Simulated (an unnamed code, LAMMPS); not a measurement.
# Glassy 63SiO2-23Al2O3-7K2O-7BaO (mol %) (146 atoms): cheaper and dearer calculations compared, part 2 of 3

Aim: see how far forces, energy, pressure and gap of glassy 63SiO2-23Al2O3-7K2O-7BaO (mol %) (146 atoms) move when the settings change, and what each change costs. A setting counts as converged where the r.m.s. difference of forces stays under 1 % of the r.m.s. force.

unnamed code; Kohn-Sham DFT, PBE, PAW (set soft_2), plane waves.

The cell: 27 Si, 20 Al, 6 K, 3 Ba and 90 O. The quench rate of 250 K/ps is many orders above laboratory rates. The starting topology of bonds comes from the classical model. Only the Γ point is sampled, in a cell whose shortest periodic width is 13 Å. Spin–orbit coupling is left out.

So far. Step 4 (Dispersion D3(BJ)+ATM): Forces differ from the reference by 8.6 meV/Å r.m.s., 1.1 % of their size; the pressure by -1.8 GPa. Step 5 (Functional r2SCAN (500 eV)): Forces differ from the reference by 122 meV/Å r.m.s., 16 % of their size; the pressure by -4.5 GPa and the gap by +0.53 eV. It took 3.8 min and 9 cycles; the reference's time can't be set against it, since the two runs asked for unlike analyses.

## (6) Charge -1 (smearing 0.025 eV, spin polarised)

One electron is added with the atoms held, which probes the frontier levels; spin is allowed. Besides, the occupations change to fermi-dirac smearing of 0.025 eV.

This step: Kohn-Sham DFT, PBE, PAW (set soft_2), plane waves (unnamed code).

File input.yaml:

```yaml
crystal:
  lattice:
    - [12.51901, 0.0, 0.0]
    - [0.0, 12.51901, 0.0]
    - [0.0, 0.0, 12.51901]
  atoms:
    [... the 146 atom lines of step 3 ...]
total_charge: -1
kpoints:
  mp_grid: { grid: [1, 1, 1] }
hamiltonian:
  xc: pbe
scf:
  occupations: { method: fermi_dirac, width: 0.025 }
output:
  forces: true
  stress: true
  populations: true
  dos:
    method: { smearing: { sigma: 0.08 } }
    de: 0.1
    projected: { site_lists: { Al: [Al], Ba: [Ba], K: [K], O: [O], Si: [Si] } }
  eigenvalues: true
  write_density: true
  write_potential: true
  volumetric_format: npy
magnetization:
  spin_polarized: true
```

Started as:

```console
$ dft run input.yaml --threads 4 --pin off --max-ram 8192MiB --backend cpu --events-out ev --progress --plain --runs-dir out
```

Numbers of over 12 decimals in the logs are rounded to 6 here.

Output:

```text
[...]
Crystal: 146 atoms, lattice volume = 1962.049 Å³
Basis set: ecut = 420 eV, 38401 PW (Γ), exchange–correlation on 180×180×180 points (8 copies of the dense FFT grid, shifted against one another)
Bands: 543, of which v1, the nominal top of the filled ones, is band 397 counted from 1 (396 counted from 0)
Symmetry: 1 space group operations
[...]
k-points: 1
[...]
SCF iter   1: F=—  HF=-106303.636140 eV  |F-HF|=—  |Δ(HF+E_count)|=         —  Δρ=5.31e-2 (↑5.31e-2 ↓5.31e-2)  dr2=2.54e2  dr2_m=0.00e0  M=0.000 μB ∫|m|=0.000 μB  β_m=0.30  ethr=3.10e-3  ⟨swp⟩=8.0  Hψ=2866  notcnv=0  defer=129
[...]
spin=Collinear: Resta preconditioning applied to the charge; magnetization (m = ρ↑ − ρ↓) channel mixes plain (no charge-response kernel on spin).
SCF iter   2: F=—  HF=-106247.291195 eV  |F-HF|=—  |Δ(HF+E_count)|=    5.63e1  Δρ=2.64e-2 (↑2.64e-2 ↓2.64e-2)  dr2=7.93e1  dr2_m=0.00e0  M=0.000 μB ∫|m|=0.000 μB  β_m=0.44  ethr=3.10e-3  ⟨swp⟩=3.0  Hψ=1026  notcnv=0  defer=138
SCF iter   3: F=—  HF=-106226.004414 eV  |F-HF|=—  |Δ(HF+E_count)|=    2.13e1  Δρ=1.10e-2 (↑1.10e-2 ↓1.10e-2)  dr2=1.11e1  dr2_m=0.00e0  M=0.000 μB ∫|m|=0.000 μB  β_m=0.62  ethr=3.10e-3  ⟨swp⟩=4.0  Hψ=1445  notcnv=0  defer=139
[...]
SCF iter  14: F=—  HF=-106223.882028 eV  |F-HF|=—  |Δ(HF+E_count)|=   9.92e-7  Δρ=2.16e-6 (↑2.16e-6 ↓2.10e-6)  dr2=3.16e-7  dr2_m=1.01e-9  M=0.723 μB ∫|m|=0.752 μB  β_m=0.77  ethr=1.05e-10  ⟨swp⟩=3.0  Hψ=1586  notcnv=0  defer=281
SCF iter  15: F=-106223.882028 eV  HF=-106223.882028 eV  |F-HF|=9.40e-9  |Δ(HF+E_count)|=   6.91e-8  Δρ=7.12e-7 (↑7.12e-7 ↓6.97e-7)  dr2=4.16e-8  dr2_m=3.98e-10  M=0.722 μB ∫|m|=0.752 μB  ethr=1.26e-11  ⟨swp⟩=20.5  Hψ=11065  notcnv=0
SCF 1 converged in 15 iterations: F = -106223.882028 eV  dr2 = 4.16e-8
[...]
SCF converged after 15 iterations
Magnetization: 0.7223 μB (396.8612 up, 396.1388 down)
Absolute magnetization: 0.7529 μB (∫|ρ↑−ρ↓|, with the PAW one-centre terms)
[...]
Per-site moments (μB) at R_I (Å): [(0.000284929, 0.658768), (0.000207283, 0.633529), (0.000472374, 0.658016), (0.000210834, 0.648556), (0.000621175, [...]
Free energy (F): -106223.882028 eV
[...]
Internal energy: -106223.861886 eV  (E = F + TS)
E sigma→0 (E₀):  -106223.871957 eV
Entropy (-TS):   -0.020142 eV (-0.138 meV/atom)
Fermi energy:    7.947112 eV
[...]
Σ components = -106223.882028   (vs F -106223.882028, Δ=0.00e0)
--- Forces (eV/Å), atoms counted from 1 ---
  atom   1  Si     1.18721228    -0.25721307     0.43730337
  atom   2  Si    -0.35478278    -0.93212513     1.65695651
  atom   3  Si     0.60639772     0.17470778     0.13857380
  atom   4  Si    -0.26883701    -1.21605018    -1.43453709
[...]
atom 146  O     -0.89994188     0.36813665    -0.38949303
  max |Σ_I F_I| component: 4.06e-5 eV/Å
--- Stress (GPa, compression-positive) ---
        8.443727      -0.510151       1.244395
       -0.510158       8.968082      -0.655838
        1.244388      -0.655843       7.050713
  P = ⅓ Tr σ = 8.1542 GPa (81.542 kbar)
--- Band table (eV) ---
[...]
--- Löwdin populations: 146 sites ---
  site symbol       q [e]    m [muB]
     0     Si      2.2252     0.0022
     1     Si      2.2434     0.0020
     2     Si      2.2467     0.0027
[...]
145      O      6.8178     0.0022
  spilling = 0.011412 (of n_electrons = 793.000000)
```

Run time: 5 min. Hardware: 4 threads of Arm Neoverse N1, shared host; peak memory 5.2 GiB.

The program notes that spin was on with no starting moments and the stability of the SCF solution was not settled.

Keys that differ from the reference: magnetization.spin_polarized = true, scf.occupations.method = "fermi_dirac", scf.occupations.width = 0.025 and total_charge = -1.

Forces differ from the reference by 80 meV/Å r.m.s., 11 % of their size. It took 2.4 times the reference's time (shared host, so rough). The charged cell sits on a uniform background, and 2 levels, counted over both spins, are partly filled, with a moment of 0.72 μB; smearing, self-interaction or a start without moments can each leave the charge so.

The run gave:

```
free energy                             : -106223.8820 eV
free energy per atom                    : -727.5608 eV/atom
SCF cycles                              : 15
pressure                                : 8.154 GPa
r.m.s. force component                  : 0.7403 eV/Å
longest force                           : 2.848 eV/Å
Fermi energy                            : 7.947 eV
levels partly filled by over 2 per cent : 2
total moment                            : 0.7223 μB
absolute moment                         : 0.7529 μB
spilling of the projection              : 0.01141
```

Length of the force by element and coordination:

```csv
element,coordination,atoms,mean length of the force (eV/Å),spread,least,most
Al,all,20,0.929,0.418,0.350,1.78
Ba,all,3,0.571,0.123,0.404,0.695
Ba,6,1,0.615,0,0.615,0.615
Ba,8,2,0.549,0.145,0.404,0.695
K,all,6,0.325,0.215,0.0915,0.649
K,4,1,0.649,0,0.649,0.649
K,5,1,0.189,0,0.189,0.189
K,6,1,0.583,0,0.583,0.583
K,8,1,0.146,0,0.146,0.146
K,9,1,0.29,0,0.29,0.29
K,11,1,0.0915,0,0.0915,0.0915
O,all,90,1.22,0.544,0.123,2.85
O,2,32,1.15,0.505,0.324,2.37
O,3,44,1.26,0.520,0.123,2.85
O,4,13,1.26,0.696,0.446,2.80
O,5,1,1.20,0,1.20,1.20
Si,all,27,1.35,0.533,0.369,2.18
```

Löwdin charges by element and coordination (they lack the spilled electrons, 0.062 e an atom on average):

```csv
element,coordination,atoms,mean charge (e),spread,least,most
Al,all,20,1.35,0.0359,1.29,1.41
Ba,all,3,1.84,0.0299,1.79,1.86
Ba,6,1,1.79,0,1.79,1.79
Ba,8,2,1.86,0.004,1.85,1.86
K,all,6,0.852,0.0274,0.808,0.882
K,4,1,0.841,0,0.841,0.841
K,5,1,0.878,0,0.878,0.878
K,6,1,0.882,0,0.882,0.882
K,8,1,0.830,0,0.830,0.830
K,9,1,0.872,0,0.872,0.872
K,11,1,0.808,0,0.808,0.808
O,all,90,-0.849,0.0508,-1.01,-0.763
O,2,32,-0.820,0.0295,-0.867,-0.763
O,3,44,-0.860,0.0481,-0.999,-0.770
O,4,13,-0.879,0.0649,-1.01,-0.799
O,5,1,-0.911,0,-0.911,-0.911
Si,all,27,1.74,0.0339,1.66,1.79
```

Density of states as counts of states in windows of 1 eV (from the Fermi level), total and the larger projections:

```csv
from (eV),to (eV),total up,total down,O p,Si p,Al p,K p
-18,-17,0.0,0.0,0.0,0.0,0.0,0.0
-17,-16,6.1,6.1,0.1,0.0,0.0,11.9
-16,-15,20.9,20.9,0.7,0.1,0.2,23.3
-15,-14,1.0,1.0,1.3,0.1,0.0,0.0
-14,-13,3.1,3.1,4.2,0.3,0.0,0.0
-13,-12,7.9,7.9,10.9,0.9,0.2,0.0
-12,-11,10.5,10.5,15.1,1.6,0.3,0.0
-11,-10,19.7,19.7,29.9,4.6,0.8,0.0
-10,-9,25.0,25.0,39.0,5.1,2.2,0.0
-9,-8,30.9,30.8,50.3,4.4,3.3,0.1
-8,-7,40.1,40.1,70.1,3.0,2.9,0.1
-7,-6,46.0,46.0,84.3,2.2,1.7,0.1
-6,-5,51.2,51.2,96.6,1.4,1.4,0.1
-5,-4,31.4,31.5,60.3,0.6,0.6,0.0
-4,-3,3.2,3.2,6.0,0.1,0.0,0.0
-3,-1,0.0,0.0,0.0,0.0,0.0,0.0
-1,0,1.0,0.5,0.0,0.0,0.0,0.0
0,1,3.1,2.8,0.3,0.3,0.4,0.0
1,2,12.2,12.4,1.4,1.9,2.2,0.0
2,3,15.2,15.4,2.2,3.4,4.7,0.0
3,4,25.8,25.8,4.1,9.3,10.1,0.0
4,5,39.0,38.9,6.2,15.3,13.0,0.0
```

The curve was stored every 0.100 eV, coarse against its broadening of 0.08 eV, so these counts are rough.

Between -26 and -18 eV lie 180 more states.

The levels nearest the highest filled one (over half full), pooled over k-points and spins:

```csv
level less the highest filled one (eV),occupation
-3.74,1
-3.65,1
-3.65,1
-3.20,1
-3.20,1
0,0.861
0.0913,0.139
0.667,0
0.907,0
0.974,0
1.04,0
1.07,0
```

Spin density in the ac plane at fractional y = 0.178, with atoms of Si and Al and K and O within 0.2 Å of it.

Ten even steps from '0' (-0.06 × 1e-3 e/Å³) to '9' (3.33 × 1e-3 e/Å³), each cell a mean:
```
50000000000000000002200000000011017
20000000000000000000100000000110002
00111110111000000000000000000000000
00111000011110000000000004510000000
00110000000110000000000001210000000
01110000341000000000000000000000210
01000000341000000000000000000000000
00000000000000002200000000000000000
00142000000000002310000000000000000
00021000000000000000000000000000000
00000011000000001110000011111111000
00000111000000011110032001111111000
00001110000000011100296001111110001
10000000000000000000010012322110001
00000000000000000000000112221111000
00000000000000000000000111111111100
00000000011000000000000000000011100
00000000012000000000000000000011100
00000000000000000000001000000011100
00000000000000000000011000121111100
00000000000000000000001001222111100
00000000000000000000000100000111110
00000000000000000000000000000011100
00000000000000000000000000000011000
```
Columns run along a (12.5 Å), rows up along c (12.5 Å). Atoms in or near the plane, at fractional coordinates: Si at (0.40, 0.25), Al at (0.13, 0.96), K at (0.00, 0.43), O at (0.61, 0.48), O at (0.26, 0.74), O at (0.00, 0.97), O at (0.28, 0.27), O at (0.74, 0.83), O at (0.49, 0.67), O at (0.09, 0.62).

Valence density in the ac plane at fractional y = 0.178, with atoms of Si and Al and K and O within 0.2 Å of it. It is the smooth field of the valence electrons, not physical close to the nuclei.

Ten steps, logarithmic in the rise over the least value, from '0' (0.0 e/Å³) to '9' (6.5 e/Å³), each cell a mean:
```
98531122111233323479975322332112479
86421122211344422357864222221001357
33211222212234311123332346643100123
11001122222222100000112469985211111
21000123554321000000001369985334554
42111136898521012211000135654346886
43322236998521246653100012333346776
44665435665311369985200012333223444
46998643343111368975210123443211122
36898642344210134543211123443100001
13555334554310011223444322222100000
33221112343210000135787532122210123
76420001121100000135898642222211357
98630000000000001123666421122111478
87520000000000122211222111111001367
43211001233222344321000011111000124
12332124688643344320000123432100001
23443235899853133210001235653110001
12333334677643333210012345543110000
01122333333334664310123333331100000
00013554311135776311123333321100000
00124776420024665311122334543210000
33224676410012333333322235665311123
86432343210011223457753224665322357
```
Columns run along a (12.5 Å), rows up along c (12.5 Å). Atoms in or near the plane, at fractional coordinates: Si at (0.40, 0.25), Al at (0.13, 0.96), K at (0.00, 0.43), O at (0.61, 0.48), O at (0.26, 0.74), O at (0.00, 0.97), O at (0.28, 0.27), O at (0.74, 0.83), O at (0.49, 0.67), O at (0.09, 0.62).

## (7) Functional revPBE

This functional strengthens the gradient correction of exchange, which tends to weaken binding against PBE.

This step: Kohn-Sham DFT, revPBE, PAW (set soft_2), plane waves (unnamed code).

input.yaml, the sections that differ from step 6:

```yaml
hamiltonian:
  xc: revpbe
scf:
  occupations: { method: fixed }
output:
  forces: true
  stress: true
  populations: true
  dos:
    method: { smearing: { sigma: 0.1 } }
    de: 0.1
    projected: { site_lists: { Al: [Al], Ba: [Ba], K: [K], O: [O], Si: [Si] } }
  eigenvalues: true
# crystal, kpoints: as in step 6
# total_charge: removed
# magnetization: removed
```

Output:

```text
[...]
Crystal: 146 atoms, lattice volume = 1962.049 Å³
Basis set: ecut = 420 eV, 38401 PW (Γ), exchange–correlation on 180×180×180 points (8 copies of the dense FFT grid, shifted against one another)
Bands: 542, of which v1, the nominal top of the filled ones, is band 396 counted from 1 (395 counted from 0)
Symmetry: 1 space group operations
[...]
k-points: 1
[...]
SCF iter   1: F=—  HF=-106484.622447 eV  |F-HF|=—  |Δ(HF+E_count)|=         —  Δρ=3.62e-3  dr2=3.19e-1  ethr=1.77e-3  ⟨swp⟩=5.0  Hψ=2104  notcnv=0  defer=143
[...]
SCF iter   8: F=—  HF=-106484.604024 eV  |F-HF|=—  |Δ(HF+E_count)|=   2.53e-6  Δρ=6.29e-6  dr2=6.94e-7  ethr=6.13e-10  ⟨swp⟩=2.0  Hψ=778  notcnv=0  defer=144
SCF iter   9: F=-106484.604024 eV  HF=-106484.604024 eV  |F-HF|=5.54e-8  |Δ(HF+E_count)|=   7.22e-7  Δρ=1.85e-6  dr2=6.95e-8  ethr=1.26e-11  ⟨swp⟩=19.0  Hψ=4257  notcnv=0
SCF 1 converged in 9 iterations: F = -106484.604024 eV  dr2 = 6.95e-8
[...]
SCF converged after 9 iterations
Free energy (F): -106484.604024 eV
[...]
Internal energy: -106484.604024 eV  (E = F + TS)
E sigma→0 (E₀):  -106484.604024 eV
Fermi energy:    4.964336 eV
[...]
Σ components = -106484.604024   (vs F -106484.604024, Δ=0.00e0)
--- Forces (eV/Å), atoms counted from 1 ---
  atom   1  Si     1.13176726    -0.29989153     0.45060056
  atom   2  Si    -0.44995241    -0.98547974     1.67169872
  atom   3  Si     0.64029164     0.20165744     0.04920044
  atom   4  Si    -0.12201120    -1.33188580    -1.41361858
[...]
atom 146  O     -1.14078758     0.39817263    -0.42855173
  max |Σ_I F_I| component: 1.38e-4 eV/Å
--- Stress (GPa, compression-positive) ---
       10.919474      -0.510918       1.254141
       -0.510927      11.433106      -0.687506
        1.254132      -0.687512       9.512517
  P = ⅓ Tr σ = 10.6217 GPa (106.217 kbar)
--- Band table (eV) ---
[...]
--- Löwdin populations: 146 sites ---
  site symbol       q [e]
     0     Si      2.2063
     1     Si      2.2258
     2     Si      2.2270
[...]
145      O      6.8266
  spilling = 0.011276 (of n_electrons = 792.000000)
```

Run time: 2.1 min. Hardware: 4 threads; peak memory 3.1 GiB; 7.1 min of CPU time.

Forces differ from the reference by 43 meV/Å r.m.s., 5.7 % of their size; the pressure by +2.6 GPa and the gap by +0.18 eV.

## (8) Accuracy high

The program's preset is set to high. The cutoff stays at 420 eV, so this doesn't test the plane-wave basis.

This step: Kohn-Sham DFT, PBE, PAW (set soft_2), plane waves (unnamed code).

Edit input.yaml of step 7 so:

```diff
@@ -10,3 +10,3 @@
 hamiltonian:
-  xc: revpbe
+  xc: pbe
 scf:
@@ -22 +22,2 @@
   eigenvalues: true
+accuracy: high
```

Output:

```text
[...]
Crystal: 146 atoms, lattice volume = 1962.049 Å³
Basis set: ecut = 420 eV, 38401 PW (Γ), exchange–correlation on 192×192×192 points (8 copies of the dense FFT grid, shifted against one another)
Bands: 542, of which v1, the nominal top of the filled ones, is band 396 counted from 1 (395 counted from 0)
Symmetry: 1 space group operations
[...]
k-points: 1
[...]
SCF iter   1: F=—  HF=-106231.769848 eV  |F-HF|=—  |Δ(HF+E_count)|=         —  Δρ=2.05e-3  dr2=1.26e-1  ethr=1.77e-3  ⟨swp⟩=5.0  Hψ=2104  notcnv=0  defer=143
[...]
SCF iter  11: F=—  HF=-106231.775329 eV  |F-HF|=—  |Δ(HF+E_count)|=   2.94e-9  Δρ=3.03e-7  dr2=1.75e-9  ethr=1.53e-12  ⟨swp⟩=2.0  Hψ=788  notcnv=0
SCF iter  12: F=-106231.775329 eV  HF=-106231.775329 eV  |F-HF|=7.28e-11  |Δ(HF+E_count)|=  7.28e-10  Δρ=9.86e-8  dr2=2.06e-10  ethr=1.00e-12  ⟨swp⟩=4.0  Hψ=1350  notcnv=0
SCF 1 converged in 12 iterations: F = -106231.775329 eV  dr2 = 2.06e-10
[...]
SCF converged after 12 iterations
Free energy (F): -106231.775329 eV
[...]
Internal energy: -106231.775329 eV  (E = F + TS)
E sigma→0 (E₀):  -106231.775329 eV
Fermi energy:    4.814664 eV
[...]
Σ components = -106231.775329   (vs F -106231.775329, Δ=0.00e0)
--- Forces (eV/Å), atoms counted from 1 ---
  atom   1  Si     1.11848007    -0.30087262     0.44092662
  atom   2  Si    -0.44753228    -0.96280057     1.65722911
  atom   3  Si     0.63863012     0.19302192     0.04171283
  atom   4  Si    -0.12479870    -1.31670299    -1.41188716
[...]
atom 146  O     -1.06654799     0.41851014    -0.40484403
  max |Σ_I F_I| component: 4.76e-5 eV/Å
--- Stress (GPa, compression-positive) ---
        8.339566      -0.520155       1.256819
       -0.520162       8.844343      -0.710849
        1.256811      -0.710854       7.014927
  P = ⅓ Tr σ = 8.0663 GPa (80.663 kbar)
--- Band table (eV) ---
[...]
--- Löwdin populations: 146 sites ---
  site symbol       q [e]
     0     Si      2.2197
     1     Si      2.2385
     2     Si      2.2407
[...]
145      O      6.8188
  spilling = 0.011322 (of n_electrons = 792.000000)
```

Elapsed: 2.3 min, on 4 threads; peak memory 3.1 GiB.

Forces differ from the reference by 0.013 meV/Å r.m.s., 0.0017 % of their size, well within a tolerance of 1 %.

## (9) Cutoff 250 eV

The basis is cut, and this run measures the price in accuracy. It goes from 420 to 250 eV.

Edit input.yaml of step 8 so:

```diff
@@ -22,2 +22,3 @@
   eigenvalues: true
-accuracy: high
+basis:
+  ecutwfc: "250 eV"
```

Output:

```text
Warning: basis.ecutwfc = 250 eV is below the records' recommended 420 eV, and the density's cutoff is lower with it unless basis.ecutrho_ratio is high enough to keep the records' density cutoff: compare with a run at a higher cutoff
[...]
Crystal: 146 atoms, lattice volume = 1962.049 Å³
Basis set: ecut = 250 eV, 17557 PW (Γ), exchange–correlation on 144×144×144 points (8 copies of the dense FFT grid, shifted against one another)
Bands: 542, of which v1, the nominal top of the filled ones, is band 396 counted from 1 (395 counted from 0)
Symmetry: 1 space group operations
[...]
k-points: 1
[...]
SCF iter   1: F=—  HF=-106060.779384 eV  |F-HF|=—  |Δ(HF+E_count)|=         —  Δρ=5.08e-2  dr2=1.59e1  ethr=1.77e-3  ⟨swp⟩=5.0  Hψ=1963  notcnv=0  defer=144
[...]
SCF iter  11: F=-106057.285836 eV  HF=-106057.285836 eV  |F-HF|=3.14e-9  |Δ(HF+E_count)|=   2.92e-8  Δρ=7.68e-7  dr2=1.18e-8  ethr=1.26e-11  ⟨swp⟩=21.0  Hψ=3971  notcnv=0
SCF 1 converged in 11 iterations: F = -106057.285836 eV  dr2 = 1.18e-8
[...]
SCF converged after 11 iterations
Free energy (F): -106057.285836 eV
[...]
Internal energy: -106057.285836 eV  (E = F + TS)
E sigma→0 (E₀):  -106057.285836 eV
Fermi energy:    4.829687 eV
[...]
--- Forces (eV/Å), atoms counted from 1 ---
  atom   1  Si     1.05449328    -0.40111503     0.39994735
  atom   2  Si    -0.40829393    -0.80160660     1.49493905
  atom   3  Si     0.57565836     0.21058793     0.04640844
  atom   4  Si    -0.07156321    -1.23307612    -1.33424233
  atom   5  Si    -1.43550476    -0.26178853     0.38776308
  atom   6  Si     0.55210841     0.73862407     0.17327073
  atom   7  Si     0.14945263     0.50913876    -0.24732467
  atom   8  Si     1.23314538    -0.32382282    -0.41550636
  atom   9  Si    -0.76736461    -1.17569386    -1.16134789
  atom  10  Si     0.71587511    -0.34151077    -0.88954264
  atom  11  Si    -0.51640550    -0.90498916    -0.52876926
  atom  12  Si     0.31018531    -0.73626083    -1.42554528
  atom  13  Si     0.05948325     0.07408528     1.90136817
  atom  14  Si    -0.02218404     0.31119631    -0.02341084
[...]
atom 145  O     -0.70464674     0.00386973    -0.41980531
  atom 146  O     -1.20394527     0.35604267    -0.36997723
  max |Σ_I F_I| component: 8.31e-4 eV/Å
--- Stress (GPa, compression-positive) ---
       10.558351      -0.473445       1.239813
       -0.473453      11.231562      -0.683690
        1.239803      -0.683696       9.240667
  P = ⅓ Tr σ = 10.3435 GPa (103.435 kbar)
--- Band table (eV) ---
[...]
--- Löwdin populations: 146 sites ---
  site symbol       q [e]
     0     Si      2.1839
     1     Si      2.2043
     2     Si      2.2052
[...]
145      O      6.8507
  spilling = 0.009864 (of n_electrons = 792.000000)
```

It took 72 s on 4 threads; peak memory 1.6 GiB; 4 min of CPU time.

The program notes that the cutoff lies under the one recommended for these potentials.

Forces differ from the reference by 133 meV/Å r.m.s., 18 % of their size, far over a tolerance of 1 %; the energy by +1195 meV/atom, the pressure by +2.3 GPa and the gap by -0.099 eV. The setting is coarser than the default on purpose.

## (10) What each setting buys

Differences are against the plane-wave reference (Kohn-Sham DFT, PBE, PAW (set soft_2), plane waves), whose r.m.s. force component is 0.758 eV/Å. Energies are set beside the reference only for runs with its functional, potentials and electron count. The program adds a Pulay correction for the finite basis to its stress, so pressure follows the cutoff otherwise than in a code without one. Times are for 4 threads of Arm Neoverse N1, shared host. The reference's time includes grids, which some other runs skip.

```csv
run,"Δ force, r.m.s. (meV/Å)",share of r.m.s. force (%),Δ energy (meV/atom),Δ pressure (GPa),Δ gap (eV),cycles,time,host memory (GiB)
reference,-,-,-,-,-,9,2.1 min,3.1
dispersion D3(BJ)+ATM,8.58,1.13,-,-1.78,0,9,2.1 min,3.1
functional r2SCAN (500 eV),122,16.0,-,-4.49,0.527,9,3.8 min,5.9
"charge -1 (smearing 0.025 eV, spin polarised)",79.7,10.5,-,-,-,15,5 min,5.2
functional revPBE,43.1,5.68,-,2.56,0.175,9,2.1 min,3.1
accuracy high,0.013,0.0017,0,0,0,12,2.3 min,3.1
cutoff 250 eV,133,17.5,1195,2.28,-0.0986,11,72 s,1.6
```

[end of part 2 of 3]

[Logs are printed without paths, hosts, clocks, repeated set-up lines and the standing remarks that a program may print on its own settings, such as how far it seeks lower states.]

[Hosts, paths, dates, database ids (printed as entryN), source tags and the programs' standing remarks are cut or masked in the printed files.]
